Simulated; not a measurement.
# NiSe2 monolayer (2H): from the cell to its phonons

Task: relax NiSe2 monolayer (2H), then find its harmonic phonons.

Main program and level: unnamed code; DFT LDA, scalar-relativistic, plane waves, PAW; PAW set soft_1.

## (1) Starting point

The cell holds 3 atoms: 1 Ni and 2 Se. Cell: a = 3.450 Å, b = 3.450 Å, c = 20.000 Å, α = 90.0°, β = 90.0°, γ = 120.0°. It derives from NiSe2. Vacuum lies along c.

Coordinates:

```cif
data_structure
_symmetry_space_group_name_H-M 'P 1'
_symmetry_Int_Tables_number 1
_cell_length_a 3.4500
_cell_length_b 3.4500
_cell_length_c 20.0000
_cell_angle_alpha 90.000
_cell_angle_beta 90.000
_cell_angle_gamma 120.000
_cell_volume 206.16
loop_
_atom_site_label
_atom_site_type_symbol
_atom_site_fract_x
_atom_site_fract_y
_atom_site_fract_z
_atom_site_occupancy
Ni1 Ni 0.33333 0.66667 0.50000 1
Se2 Se 0.66667 0.33333 0.58325 1
Se3 Se 0.66667 0.33333 0.41675 1
```

## (2) Rough relaxation

The start is far from rest, so a relaxation with loose tolerances brings it close first.

The program solves this slab on a cell height of its own, 30.5 Å, in place of the one typed.

The input, input.yaml:

```yaml
crystal:
  lattice:
    - [3.45, 0.0, 0.0]
    - [-1.725, 2.98779, 0.0]
    - [0.0, 0.0, 20.0]
  atoms:
    - { symbol: Ni, position: [0.333333, 0.666667, 0.5] }
    - { symbol: Se, position: [0.666667, 0.333333, 0.58325] }
    - { symbol: Se, position: [0.666667, 0.333333, 0.41675] }
  periodic: [true, true, false]
kpoints:
  mp_grid: { grid: [6, 6, 1] }
hamiltonian:
  xc: lda
  pseudopotentials: { kind: paw, paw: { folder: soft_1 }, xc_functional: pbe }
scf:
  occupations: { method: gaussian, width: 0.1 }
output:
  forces: true
  stress: true
  eigenvalues: true
relax:
  adjacent_minimum: "off"
  f_tol: 0.05
  max_steps: 80
  cell: { stress_2d_tol: 0.02 }
```

Run with:

```bash
dft run input.yaml --threads 4 --pin off --max-ram 16384MiB --backend cpu --events-out ev --progress --plain --runs-dir out
```

Numbers of over 12 decimals in the logs are rounded to 6 here.

Log:

```text
[...]
F+E_penalty+E_count = -16540.07901644 eV   max|allowed force component| = 1.513e-3 eV/Å   (the final SCF, on the basis selected at the relaxed cell)
  cell:  # Å, volume = 292.4985 Å³
    - [3.329903, 0, 0.0]
    - [-1.664951, 2.883780, 0.0]
    - [0.0, 0.0, 30.46]
  atoms:
    - { symbol: Ni, position: [0.333333, 0.666667, 0.328299] }
    - { symbol: Se, position: [0.666667, 0.333333, 0.372803] }
    - { symbol: Se, position: [0.666667, 0.333333, 0.283796] }
[key lines of the parts left out:]
SCF converged after 10 iterations
Free energy (F): -16540.079016 eV
Fermi energy:    -4.877246 eV
P = ½ c Tr σ = 0.0159 N/m
```

It took 16 s on 4 threads of Arm Neoverse V1, shared host; peak memory 0.57 GiB.

This run has no spin polarisation, although Ni can carry a moment.

The steps of the relaxation:

| step | energy less that of the first step (eV) | largest force component (eV/Å) | volume (Å³) |
| --- | --- | --- | --- |
| 1 | 0.0000 | 2.4306 | 313.98 |
| 2 | -0.8966 | 1.4857 | 307.31 |
| 3 | -1.1424 | 0.6015 | 300.62 |
| 4 | -1.1754 | 0.0698 | 300.23 |
| 5 | -1.1793 | 0.0275 | 296.72 |
| 6 | -1.1809 | 0.0011 | 292.50 |
| 7* | -1.1801 | 0.0015 | 292.50 |

Relaxation steps marked * repeat the geometry before them on a plane-wave basis chosen anew for their cell, so energy and pressure can jump there.

The run keeps the 12 symmetry operations that it works with, so distortions that break them were not tested.

| cell as run | before | after | change |
| --- | --- | --- | --- |
| a (Å) | 3.450 | 3.330 | -3.5 % |
| b (Å) | 3.450 | 3.330 | -3.5 % |

The atoms that moved most (Å, along periodic axes as changes of fractional coordinates times the final cell, across vacuum about the mean position):

| atom | dx | dy | dz | length |
| --- | --- | --- | --- | --- |
| Se3 | 0.000 | 0.000 | 0.309 | 0.309 |
| Se2 | 0.000 | 0.000 | -0.309 | 0.309 |

The relaxed structure:

```xyz
3
Lattice="3.3299 0.0000 0.0000 -1.6650 2.8838 0.0000 0.0000 0.0000 30.4600" Properties=species:S:1:pos:R:3
Ni    0.0000    1.9225   10.0000
Se    1.6650    0.9613   11.3556
Se    1.6650    0.9613    8.6444
```

This step gave:

| Quantity | Value |
| --- | --- |
| gap on the k-mesh | 0 eV |
| area per atom | 3.201 Å² |

The relaxation ends with a largest force component of 0.0015 eV/Å.

## (3) Relaxation

The cell and atoms are relaxed, since residual forces and stress would shift the frequencies.

The input, input.yaml:

```yaml
crystal:
  lattice:
    - [3.3299025251, 0.0, 0.0]
    - [-1.6649512626, 2.8837801789, 0.0]
    - [0.0, 0.0, 30.46]
  atoms:
    - { symbol: Ni, position: [0.3333333333, 0.6666666667, 0.3282994091] }
    - { symbol: Se, position: [0.6666666667, 0.3333333333, 0.3728029014] }
    - { symbol: Se, position: [0.6666666667, 0.3333333333, 0.2837959168] }
  periodic: [true, true, false]
kpoints:
  mp_grid: { grid: [15, 15, 1] }
hamiltonian:
  xc: lda
  pseudopotentials: { kind: paw, paw: { folder: soft_1 }, xc_functional: pbe }
scf:
  occupations: { method: gaussian, width: 0.1 }
output:
  forces: true
  stress: true
  eigenvalues: true
  write_density: true
  write_potential: true
  elf: true
  volumetric_format: npy
relax:
  adjacent_minimum: "off"
  f_tol: 0.005
  max_steps: 80
  cell: { stress_2d_tol: 0.02 }
```

Log:

```text
[...]
Crystal: 3 atoms, lattice volume = 292.498 Å³
Basis set: ecut = 420 eV, 5777 PW (Γ)
Bands: 30, of which v1, the nominal top of the filled ones, is band 25 counted from 1 (24 counted from 0)
Symmetry: 12 space group operations
[...]
k-points: 27 of 225 (time reversal used)
[...]
SCF iter   1: F=—  HF=-16541.722662 eV  |F-HF|=—  |Δ(HF+E_count)|=         —  Δρ=5.88e-2  dr2=1.26e1  ethr=3.10e-3  ⟨swp⟩=14.6  Hψ=5225  notcnv=0
[...]
SCF iter  12: F=-16540.082616 eV  HF=-16540.082616 eV  |F-HF|=4.22e-10  |Δ(HF+E_count)|=   3.99e-9  Δρ=1.58e-7  dr2=1.02e-10  ethr=5.55e-11  ⟨swp⟩=10.2  Hψ=6144  notcnv=0
SCF 1 converged in 12 iterations: F = -16540.082616 eV  dr2 = 1.02e-10
[...]
relax step   1: F+E_penalty+E_count = -16540.08261635 eV  Δ(F+E_penalty+E_count) = +0.000e0 eV  max|allowed force component| = 2.676e-2 eV/Å  Δτ_max = 0.0000 Å  P = -0.004 N/m  Ω = 292.498 Å³  fix = [c, alpha, beta]  reactions: c +0.000 N/m  (12 SCF iters, dr2 threshold 1.00e-7 eV, accepted)
Crystal: 3 atoms, lattice volume = 292.760 Å³
[...]
SCF iter   7: F=-16540.082693 eV  HF=-16540.082693 eV  |F-HF|=9.90e-10  |Δ(HF+E_count)|=   5.37e-8  Δρ=1.80e-7  dr2=2.82e-10  ethr=2.65e-12  ⟨swp⟩=9.1  Hψ=5526  notcnv=0
SCF 2 converged in 7 iterations: F = -16540.082693 eV  dr2 = 2.82e-10
relax step   2: F+E_penalty+E_count = -16540.08269288 eV  Δ(F+E_penalty+E_count) = -7.653e-5 eV  max|allowed force component| = 1.073e-2 eV/Å  Δτ_max = 0.0023 Å  P = +0.022 N/m  Ω = 292.760 Å³  energy of the carried Pulay correction = -1.272e-5 eV  fix = [c, alpha, beta]  reactions: c +0.000 N/m  (7 SCF iters, dr2 threshold 4.48e-8 eV, accepted)
Crystal: 3 atoms, lattice volume = 293.228 Å³
[...]
SCF iter   8: F=-16540.082713 eV  HF=-16540.082713 eV  |F-HF|=1.35e-10  |Δ(HF+E_count)|=   1.70e-9  Δρ=5.50e-8  dr2=2.68e-11  ethr=1.16e-12  ⟨swp⟩=7.9  Hψ=4959  notcnv=0
SCF 3 converged in 8 iterations: F = -16540.082713 eV  dr2 = 2.68e-11
relax step   3: F+E_penalty+E_count = -16540.08271338 eV  Δ(F+E_penalty+E_count) = -2.050e-5 eV  max|allowed force component| = 2.146e-3 eV/Å  Δτ_max = 0.0027 Å  P = +0.020 N/m  Ω = 293.228 Å³  energy of the carried Pulay correction = -3.548e-5 eV  fix = [c, alpha, beta]  reactions: c +0.000 N/m  (8 SCF iters, dr2 threshold 7.19e-9 eV, accepted)
[...]
relax step   4: F+E_penalty+E_count = -16540.08271024 eV  Δ(F+E_penalty+E_count) = +3.144e-6 eV  max|allowed force component| = 1.388e-3 eV/Å  Δτ_max = 0.0003 Å  P = +0.008 N/m  Ω = 293.335 Å³  energy of the carried Pulay correction = -4.069e-5 eV  fix = [c, alpha, beta]  reactions: c +0.000 N/m  (8 SCF iters, dr2 threshold 6.39e-10 eV, accepted)
[...]
SCF iter   9: F=-16540.082745 eV  HF=-16540.082745 eV  |F-HF|=3.27e-11  |Δ(HF+E_count)|=  4.22e-10  Δρ=1.09e-8  dr2=2.72e-13  ethr=1.00e-12  ⟨swp⟩=13.3  Hψ=5261  notcnv=0
SCF 5 converged in 9 iterations: F = -16540.082745 eV  dr2 = 2.72e-13
relax step   5: F+E_penalty+E_count = -16540.08274501 eV  Δ(F+E_penalty+E_count) = -3.477e-5 eV  max|allowed force component| = 1.367e-3 eV/Å  Δτ_max = 0.0000 Å  P = +0.008 N/m  Ω = 293.335 Å³  fix = [c, alpha, beta]  reactions: c +0.000 N/m  stress off target by 8.47e-3 N/m on what of the cell is left free  SCF on the basis re-selected at this cell (its energy is not comparable with the rows above)  (9 SCF iters)
basis re-selected at this cell: Δ(F+E_penalty+E_count) = -3.477e-5 eV, ΔP = +0.001 N/m vs the last step (what re-selecting the basis moved, of the pressure what is left beyond the Pulay correction that the steps carried, after the strain that the cell walked since its last selection, with what the two solves' SCF thresholds leave and, on support functions, any second-order correction that the steps lacked; it is no m [...]
WARN: The output density's exchange-correlation potential varies sharply where the density is thin. Do not read a vacuum level from v_tot or v_xc, or from such a field of the output density. On a cell that repeats whose density bears no net charge and no dipole along the vacuum's axis use v_es (v_loc + v_h of the components); under efield.dipole_correction with no amplitude use v_es + v_field, which holds any externa [...]
SCF converged after 9 iterations
Free energy (F): -16540.082745 eV
[...]
Internal energy: -16540.066518 eV  (E = F + TS)
E sigma→0 (E₀):  -16540.074631 eV
Entropy (-TS):   -0.016227 eV (-5.409 meV/atom)
Fermi energy:    -4.844951 eV
[...]
--- Forces (eV/Å), atoms counted from 1 ---
  atom   1  Ni    -0.00000000    -0.00000000     0.00000000
  atom   2  Se     0.00000000     0.00000000     0.00136725
  atom   3  Se     0.00000000     0.00000000    -0.00136725
  max |Σ_I F_I| component: 6.59e-17 eV/Å
--- 2D stress c σ (N/m, compression-positive) ---
        0.008472      -0.000000       0.000000
       -0.000000       0.008472       0.000000
        0.000000       0.000000       0.000000
  P = ½ c Tr σ = 0.0085 N/m
--- Band table (eV; the first three rows and the last of 27) ---
  k-point 0: bands = [... 21 lower, -6.8337, -6.2692, -3.7665, -3.7665, -3.4696, -3.4696, -0.9197 (-0.9199°), -0.3539, ... 1 higher]
  k-point 1: bands = [... 21 lower, -6.8553, -6.1862, -4.1232, -3.8965, -3.7872, -3.4772, -0.7854 (-0.7858°), -0.2699, ... 1 higher]
  k-point 2: bands = [... 21 lower, -6.9273, -6.0063, -4.8191, -4.4681, -4.2369, -3.4981, -0.5224 (-0.5228°), -0.0337, ... 1 higher]
  k-point 26: bands = [... 21 lower, -7.5465, -7.1040, -7.0979, -5.8170, -5.1381, -3.3539, -0.0043, 0.4631, ... 1 higher]
  ° read free of the cell's end (the report's vacuum.weakly_bound_levels)
--- Relaxed structure (4 steps of the walk, 4 accepted, 1 SCFs on fresh bases) ---
[...]
cell:  # Å, volume = 293.3354 Å³
    - [3.334663, 2.8908810349788197e-11, 0.0]
    - [-1.667332, 2.887903, 0.0]
    - [0.0, 0.0, 30.46]
  atoms:
    - { symbol: Ni, position: [0.333333, 0.666667, 0.328299] }
    - { symbol: Se, position: [0.666667, 0.333333, 0.372631] }
    - { symbol: Se, position: [0.666667, 0.333333, 0.283968] }
```

The job ended after 47 s (4 threads; peak memory 0.66 GiB).

The steps of the relaxation:

| step | energy less that of the first step (eV) | largest force component (eV/Å) | volume (Å³) |
| --- | --- | --- | --- |
| 1 | 0.0000 | 0.0268 | 292.50 |
| 2 | -0.0001 | 0.0107 | 292.76 |
| 3 | -0.0001 | 0.0021 | 293.23 |
| 4 | -0.0001 | 0.0014 | 293.34 |
| 5* | -0.0001 | 0.0014 | 293.34 |

Relaxation steps marked * repeat the geometry before them on a plane-wave basis chosen anew for their cell, so energy and pressure can jump there.

Forces are held to the 12 operations that the run works with; a distortion that breaks them can't arise in this run.

| cell as run | before | after | change |
| --- | --- | --- | --- |
| a (Å) | 3.330 | 3.335 | +0.1 % |
| b (Å) | 3.330 | 3.335 | +0.1 % |

Final coordinates:

```
Ni Se
1.0
     3.33466    0.00000    0.00000
    -1.66733    2.88790    0.00000
     0.00000    0.00000   30.46000
Ni Se
1 2
Cartesian
  0.0000 1.9253 10.0000
  1.6673 0.9626 11.3503
  1.6673 0.9626 8.6497
```

Numbers from this step:

- area per atom: 3.21 Å²

Valence density in the ac plane at fractional y = 0.333, with atoms of Se within 0.2 Å of it. It is the smooth field of the valence electrons, not physical close to the nuclei.

Ten steps, logarithmic in the rise over the least value, from '0' (0 e/Å³) to '9' (17 e/Å³), each cell a mean:
```
00000000000000000
00000000000000000
00000000000000000
00000000000000000
00000000000000000
00000000000000000
00000000000000000
00000000000000000
00000000000000000
00000000000000000
00000000000000000
00000000000000000
00000000000000000
00000000000000000
11000112358997432
22222223357986432
22222222346876432
11001122368997532
00000000000000000
00000000000000000
00000000000000000
00000000000000000
00000000000000000
00000000000000000
```
Columns run along a (3.3 Å), rows up along c (30.5 Å). Atoms in or near the plane, at fractional coordinates: Se at (0.67, 0.37), Se at (0.67, 0.28).

ELF in the ac plane at fractional y = 0.333, with atoms of Se within 0.2 Å of it. It is the smooth field of the valence electrons, not physical close to the nuclei.

Ten even steps from '0' (0.00) to '9' (0.78), each cell a mean:
```
00000000000000000
00000000000000000
00000000000000000
00000000000000000
00000000000000000
00000000000000000
00000000000000000
00000000000000000
00000000000000000
00000000000000000
00000000000000000
00000000000000000
00000000000000000
10000023456665542
74112589998778999
53223457775556776
43222356765556776
74212589997678999
10000124566776643
00000000000000000
00000000000000000
00000000000000000
00000000000000000
00000000000000000
```
Columns run along a (3.3 Å), rows up along c (30.5 Å). Atoms in or near the plane, at fractional coordinates: Se at (0.67, 0.37), Se at (0.67, 0.28).

Electrostatic potential energy in the ac plane at fractional y = 0.333, with atoms of Se within 0.2 Å of it. With pseudopotentials it is smooth inside the atoms' cores, unlike the true potential.

Values in eV, 24 rows by 14 columns, each cell a mean:
```
  0   0   0   0   0   0   0   0   0   0   0   0   0   0
  0   0   0   0   0   0   0   0   0   0   0   0   0   0
  0   0   0   0   0   0   0   0   0   0   0   0   0   0
  0   0   0   0   0   0   0   0   0   0   0   0   0   0
  0   0   0   0   0   0   0   0   0   0   0   0   0   0
  0   0   0   0   0   0   0   0   0   0   0   0   0   0
  0   0   0   0   0   0   0   0   0   0   0   0   0   0
  0   0   0   0   0   0   0   0   0   0   0   0   0   0
  0   0   0   0   0   0   0   0   0   0   0   0   0   0
  0   0   0   0   0   0   0   0   0   0   0   0   0   0
  0   0   0   0   0   0   0   0   0   0   0   0   0   0
  0   0   0   0   0   0   0   0   0   0   0   0   0   0
  0   0   0   0   0   0   0   0   0   0   0   0   0   0
  0   0   0   0   0   0  -1  -1  -1  -1  -1  -1  -1  -1
 -5  -2  -2  -2  -3  -8 -13 -14 -12 -10 -11 -13 -14 -11
 -7  -6  -6  -6  -6  -9 -13 -15 -12 -11 -12 -14 -15 -11
 -7  -7  -7  -7  -7  -8 -12 -14 -13 -12 -12 -14 -13 -10
 -5  -3  -2  -2  -4  -9 -14 -15 -12 -10 -10 -14 -16 -12
  0   0   0   0   0  -1  -1  -1  -1  -2  -2  -1  -1  -1
  0   0   0   0   0   0   0   0   0   0   0   0   0   0
  0   0   0   0   0   0   0   0   0   0   0   0   0   0
  0   0   0   0   0   0   0   0   0   0   0   0   0   0
  0   0   0   0   0   0   0   0   0   0   0   0   0   0
  0   0   0   0   0   0   0   0   0   0   0   0   0   0
```
Columns run along a (3.3 Å; values clipped at the 3rd and 97th percentile), rows up along c (30.5 Å). Atoms in or near the plane, at fractional coordinates: Se at (0.67, 0.37), Se at (0.67, 0.28).

## (4) Tight relaxation

Phonons need a cell at rest on their own settings, so the relaxation is repeated with tight tolerances on forces and stress, using the mesh and the filling of the phonon run that follows.

The input, input.yaml:

```yaml
crystal:
  lattice:
    - [3.3346634473, 0.0, 0.0]
    - [-1.6673317237, 2.8879032585, 0.0]
    - [0.0, 0.0, 30.46]
  atoms:
    - { symbol: Ni, position: [0.3333333333, 0.6666666667, 0.3282994091] }
    - { symbol: Se, position: [0.6666666667, 0.3333333333, 0.3726313115] }
    - { symbol: Se, position: [0.6666666667, 0.3333333333, 0.2839675067] }
  periodic: [true, true, false]
kpoints:
  mp_grid: { grid: [18, 18, 1] }
hamiltonian:
  xc: lda
  pseudopotentials: { kind: paw, paw: { folder: soft_1 }, xc_functional: pbe }
scf:
  occupations: { method: methfessel_paxton, width: 0.2 }
output:
  forces: true
  stress: true
  eigenvalues: true
relax:
  adjacent_minimum: "off"
  f_tol: 0.001
  max_steps: 60
  cell: { stress_2d_tol: 0.002 }
```

Log:

```text
[...]
Crystal: 3 atoms, lattice volume = 293.335 Å³
Basis set: ecut = 420 eV, 5777 PW (Γ)
Bands: 30, of which v1, the nominal top of the filled ones, is band 25 counted from 1 (24 counted from 0)
Symmetry: 12 space group operations
[...]
k-points: 37 of 324 (time reversal used)
[...]
° read free of the cell's end (the report's vacuum.weakly_bound_levels)
--- Relaxed structure (5 steps of the walk, 5 accepted, 1 SCFs on fresh bases) ---
[...]
cell:  # Å, volume = 295.1823 Å³
    - [3.345145, 2.8958268236043534e-11, 0]
    - [-1.672572, 2.896980, 0]
    - [0, 0, 30.46]
  atoms:
    - { symbol: Ni, position: [0.333333, 0.666667, 0.3282994091] }
    - { symbol: Se, position: [0.666667, 0.333333, 0.372323] }
    - { symbol: Se, position: [0.666667, 0.333333, 0.284275] }
[key lines of the parts left out:]
SCF converged after 11 iterations
Free energy (F): -16540.076398 eV
Fermi energy:    -4.807915 eV
P = ½ c Tr σ = -0.0001 N/m
```

The job ended after 64 s (4 threads; peak memory 0.71 GiB).

Relaxation path:

| step | energy less that of the first step (eV) | largest force component (eV/Å) | volume (Å³) |
| --- | --- | --- | --- |
| 1 | 0.0000 | 0.0143 | 293.34 |
| 2 | 0.0000 | 0.0088 | 293.49 |
| 3 | -0.0001 | 0.0046 | 294.64 |
| 4 | -0.0001 | 0.0027 | 295.11 |
| 5 | -0.0001 | 0.0005 | 295.18 |
| 6* | -0.0001 | 0.0006 | 295.18 |

Relaxation steps marked * repeat the geometry before them on a plane-wave basis chosen anew for their cell, so energy and pressure can jump there.

Forces are held to the 12 operations that the run works with; a distortion that breaks them can't arise in this run.

| cell as run | before | after | change |
| --- | --- | --- | --- |
| a (Å) | 3.335 | 3.345 | +0.3 % |
| b (Å) | 3.335 | 3.345 | +0.3 % |

Final coordinates:

```xyz
3
Lattice="3.3451 0.0000 0.0000 -1.6726 2.8970 0.0000 0.0000 0.0000 30.4600" Properties=species:S:1:pos:R:3
Ni    0.0000    1.9313   10.0000
Se    1.6726    0.9657   11.3410
Se    1.6726    0.9657    8.6590
```

This step gave:

```
area per atom : 3.23 Å²
```

The largest force component left is 0.56 meV/Å, within the tolerances set.

(Continued in part 2 of 2.)

[Logs are printed without paths, hosts, clocks, repeated set-up lines and the standing remarks that a program may print on its own settings, such as how far it seeks lower states.]

[Hosts, paths, dates, database ids (printed as entryN), source tags and the programs' standing remarks are cut or masked in the printed files.]
